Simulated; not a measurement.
# Angle-resolved view of graphene on HfS2, part 2 of 3

On which sheet do the band edges of graphene on HfS2 lie? Spin–orbit coupling is left out of the bands unless a step names it.

DFT, PBE, plane-wave PAW, default files, scalar-relativistic.

So far, work function, upper face (eV): step 2 (relaxing the atoms) 4.20.

## 3. Effective bands (continued)

Maxima picked by a test of local sharpness, so broad peaks and shoulders can be missing; peaks within 0.45 eV of a curve's cut are left out. Valence peaks, by row:

```
photon energy (eV)  binding energy (eV)  height (% of the maximum within 13 eV)  main shell  its share (%)
              21.2                 10.1                                   23.59        C 2p           92.8
              21.2                8.749                                   29.36        C 2p             94
              21.2                7.949                                    37.6        C 2p          95.38
              21.2                7.049                                   56.34        C 2p          96.92
              21.2                6.449                                   69.46        C 2p           96.5
              21.2                5.949                                   71.13        C 2p          89.44
              21.2                5.199                                   71.96        C 2p          74.22
              21.2                4.499                                    92.6        C 2p          56.85
              21.2                3.649                                     100        C 2p          43.26
              21.2                2.449                                   72.65        C 2p          56.25
              21.2                1.699                                    49.4        C 2p          61.36
              21.2               0.6986                                   14.82        C 2p          93.66
               100                16.75                                   10.36        C 2s          75.49
               100                15.95                                   10.96        C 2s           70.1
               100                13.15                                     114       Hf 4f          87.59
               100                10.15                                   9.024        C 2p          49.14
               100                9.449                                   8.533        C 2p          52.84
               100                8.749                                   9.285        C 2p          59.25
               100                7.999                                   10.49        C 2p          67.75
               100                6.499                                   15.61        C 2p          84.22
               100                5.899                                   15.99        C 2p          76.76
               100                5.199                                   17.05        C 2p          61.76
               100                4.499                                   22.98        C 2p          45.16
               100                3.599                                   24.24        S 3p          53.39
               100                2.449                                   19.79        S 3p          55.04
               100                1.749                                   13.54        S 3p          56.69
              1487                13.15                                   116.4       Hf 4f          97.68
              5415                13.15                                   112.9       Hf 4f          87.98
              5415                4.549                                   6.392       Hf 5d          65.88
              5415                3.649                                   9.331       Hf 5d          78.68
```

From the Fermi level. Planar mean, electrostatic potential against z:

```
z (Å)  planar mean, electrostatic potential (eV)
    0                                       4.77
    1                                       5.14
    2                                       5.15
    3                                       5.15
    4                                       5.14
    5                                       5.07
    6                                       3.35
    7                                      -6.06
    8                                      -9.46
    9                                      -8.23
   10                                      -5.35
   11                                       3.78
   12                                       3.33
   13                                      -23.6
   14                                     -0.767
   15                                       4.23
   16                                       4.38
   17                                       4.39
   18                                       4.39
   19                                       4.39
   20                                       4.69
```

The intensity has structure finer than the step of the table below, so its rows give means over 1 eV, whole bins alone (the curve runs from -21.4 to 1.38 eV). Peaks (eV: height): C K -6.4: 99.6, -4.5: 79.0, -2.4: 61.4, -1.6: 47.9; C K, E along x -8.8: 60.3, -8.0: 74.7, -6.4: 108, -4.5: 68.5; C K, E along y -8.8: 60.3, -8.0: 74.7, -6.4: 108, -4.5: 68.5; C K, E along z -4.4: 105, -2.4: 176, -1.6: 141; S K-beta -3.5: 99.9.

Shapes are the site's partial DOS without matrix elements, which overweights lines from ligand s bands. The intensity by emission energy less the core level's binding energy, zero at the top of the filled bands on the mesh; means over each step; 7 of 10 lines; values in % of the unpolarised maximum:

```
emission energy less the core level's binding energy (eV)   C K  C K, E along x  C K, E along y  C K, E along z  S K-beta  S K-beta, E along x  S K-beta, E along y
                                                      -20  1.42            2.08            2.08          0.0986     0.162                0.161                0.161
                                                      -19  5.15            7.67            7.67           0.114     0.186                0.184                0.184
                                                      -18  9.67            14.4            14.4           0.133     0.216                0.213                0.213
                                                      -17  12.8            19.1            19.1           0.158     0.256                0.251                0.251
                                                      -16  15.0            22.5            22.5           0.192     0.315                0.305                0.305
                                                      -15  17.1            25.5            25.5           0.246     0.435                0.397                0.397
                                                      -14  16.8            24.9            24.9           0.420     0.846                0.677                0.677
                                                      -13  21.0            31.0            31.0           0.778      1.35                 1.16                 1.16
                                                      -12  26.6            39.5            39.5           0.705     0.980                0.906                0.906
                                                      -11  24.6            36.6            36.6           0.739     0.886                0.885                0.885
                                                      -10  30.8            45.7            45.7            1.17      1.13                 1.15                 1.15
                                                       -9  36.7            53.8            53.8            2.43      1.62                 1.67                 1.67
                                                       -8  46.5            61.0            61.0            17.6      2.68                 2.76                 2.76
                                                       -7  78.9            81.8            81.8            73.2      5.67                 5.97                 5.97
                                                       -6  90.2            94.2            94.2            82.1      20.1                 22.9                 22.9
                                                       -5  71.4            63.2            63.2            87.8      56.2                 58.9                 58.9
                                                       -4  63.2            46.4            46.4            96.8      87.1                 93.0                 93.0
                                                       -3  55.5            26.8            26.8             113      88.1                 86.0                 86.0
                                                       -2  44.5            2.42            2.42             129      69.4                 60.7                 60.7
                                                       -1  18.5            1.06            1.06            53.3      18.8                 16.2                 16.2
                                                        0  2.80           0.690           0.690            7.01      5.19                 4.63                 4.63
```

The spectra weight each projected shell by its atomic cross section (Dirac–Hartree–Slater) and angular factor, for linear light with the analyser at 0° from the polarisation. Broadening, on top of any smearing of the DOS itself: a Gaussian of 0.2 eV and a Lorentzian of 0.1 eV plus 0.03 times the binding energy (full widths), Fermi edge at 300 K. Each atom is damped by exp[−depth/(λ cos θ)], θ = 30° from the normal, λ from the universal curve. Curves are cut 10 eV under the photon energy, above any shell that the free atom's threshold puts out of reach, or at the lower edge of the window: 11.2 eV at 21.2 eV, 21.4 eV at 100 eV, 21.4 eV at 1486.7 eV and 21.4 eV at 5414.7 eV. A star in tables and legends marks shells that hold the states left over by the projection (0.5 % of the filled ones), a stand-in for orbitals that the files don't project on. Dipole terms alone, which is rough above 3 keV; no background, satellites or final-state effects.

Share of each shell in the spectrum's area (%), by photon energy:

```
shell  21.2 eV  100 eV  1486.7 eV  5414.7 eV
 S 3s      0.0     4.8        4.3       18.3
 S 3p     16.8    11.4        2.1        2.0
Hf 6s      0.0     0.0        0.1        1.5
Hf 5d      8.8     1.4        2.6       10.0
Hf 4f      0.0    30.5       88.7       64.0
 C 2s      1.4    23.5        2.1        3.8
 C 2p     72.8    28.5        0.1        0.0
```

Regions along c: top from 11.5 to 20.0 Å, bottom from 0.2 to 11.5 Å.

States with weight above 0.08 nearest the zero at K of the zone, within the window kept, -6.0 to 3.9 eV (levels that the program groups as degenerate share a row):

```
E (eV)  weight, total  weight, top  weight, bottom
 -2.49           0.16         0.00            0.15
 -2.36           0.71         0.00            0.71
 -2.36           0.36         0.00            0.36
 -1.30           0.09         0.00            0.09
  0.00           0.47         0.22            0.25
  0.07           0.15         0.00            0.15
  0.24           1.00         0.99            0.01
  0.29           0.83         0.77            0.06
  0.80           0.10         0.00            0.10
  2.79           0.13         0.00            0.13
```

States with weight above 0.08 nearest the zero at Γ of the zone, within the window kept, -6.0 to 3.9 eV (levels that the program groups as degenerate share a row):

```
E (eV)  weight, total  weight, top  weight, bottom
 -5.22           0.67         0.02            0.65
 -4.15           0.13         0.00            0.13
 -2.81           2.00         2.00            0.00
 -2.08           0.53         0.02            0.51
  0.00           0.10         0.00            0.10
  1.57           0.42         0.01            0.41
  2.81           0.49         0.00            0.49
  2.82           0.24         0.00            0.24
  3.70           0.93         0.83            0.09
```

States with weight above 0.08 nearest the zero at M of the zone, within the window kept, -6.0 to 3.9 eV (levels that the program groups as degenerate share a row):

```
E (eV)  weight, total  weight, top  weight, bottom
 -3.60           0.44         0.00            0.44
 -3.60           0.44         0.00            0.44
 -2.25           0.91         0.86            0.05
 -1.77           0.28         0.00            0.28
 -1.70           0.35         0.11            0.24
  0.44           0.24         0.00            0.24
  0.44           0.24         0.00            0.24
  1.92           0.97         0.95            0.02
  2.75           0.28         0.00            0.28
  2.76           0.27         0.00            0.27
```

The largest force component on a free atom is 0.097 eV/Å. The relaxation held a dispersion term that this run leaves out, so the two needn't agree; the term doesn't enter the levels. The work function differs by 0.18 eV from that of the relaxation's coarser mesh, a measure of the mesh error.

Measured cost of this study's runs, whether or not they are used above (Hf2C9S4, 30 atoms, cutoff 420 eV), all on 4 threads of Arm Neoverse V1, shared host:

| run | level | k-mesh | wall time |
| --- | --- | --- | --- |
| relaxation of atoms | PBE+D3(BJ) | 3×3×1 | 41 s |
| SCF, states at listed k-points and DOS | PBE | 6×6×1 | 5.5 min |
| SCF and states at listed k-points | PBE | 6×6×1 | 5.6 min |

(Continued in part 3 of 3.)

[Logs are printed without paths, hosts, clocks, repeated set-up lines and the standing remarks that a program may print on its own settings, such as how far it seeks lower states.]

[Hosts, paths, dates, database ids (printed as entryN), source tags and the programs' standing remarks are cut or masked in the printed files.]

[Maps of the electrostatic potential energy from the program leave out the sawtooth potential of an applied field or a dipole correction, so their vacuum need not be flat; work functions include it.]
